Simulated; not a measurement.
Records of electronic-structure calculations.

## BiP (model cell, started as NiAs type): the cell at rest

Symmetry: P6_3/mmc, No. 194, hexagonal system. The conventional cell has a = 3.968 Å, b = 3.968 Å, c = 7.176 Å, α = 90.00°, β = 90.00°, γ = 120.00°. Nearest to Bi lie 6 P at 2.91 Å. Nearest to P lie 6 Bi at 2.91 Å. Farther neighbours are not listed.

```
method                                       : DFT PBEsol, scalar-relativistic, plane waves, norm-conserving pseudopotentials
program                                      : unnamed code
settings of one run                          : cutoff 897.976 eV, 12×12×8 k-mesh, Methfessel-Paxton occupations, smearing width 0.2 eV
cost                                         : 3 runs, 83 s in all on 4 threads of Arm Neoverse V2, shared host (the runs of this entry)
notes                                        : The structure was built from a prototype and need not be the compound’s stable phase. Spin-orbit coupling is left out, which can matter for the heavy elements here. The starting cell was built on a prototype and not taken from a measurement, so the phase need not exist.
space group after relaxation (within 0.01 Å) : P6_3/mmc
lattice constant a                           : 3.968 Å
lattice constant b                           : 3.968 Å
lattice constant c                           : 7.176 Å
volume per atom                              : 24.5 Å³
```

The forces vanish by symmetry and the pressure is -0.004 GPa, within the tolerances set. The cell now holds 24.46 Å³/atom. The relaxation keeps the symmetry of its start, so it says nothing on stability against lower symmetry.

[Logs are printed without paths, hosts, clocks, repeated set-up lines and the standing remarks that a program may print on its own settings, such as how far it seeks lower states.]

[Hosts, paths, dates, database ids (printed as entryN), source tags and the programs' standing remarks are cut or masked in the printed files.]
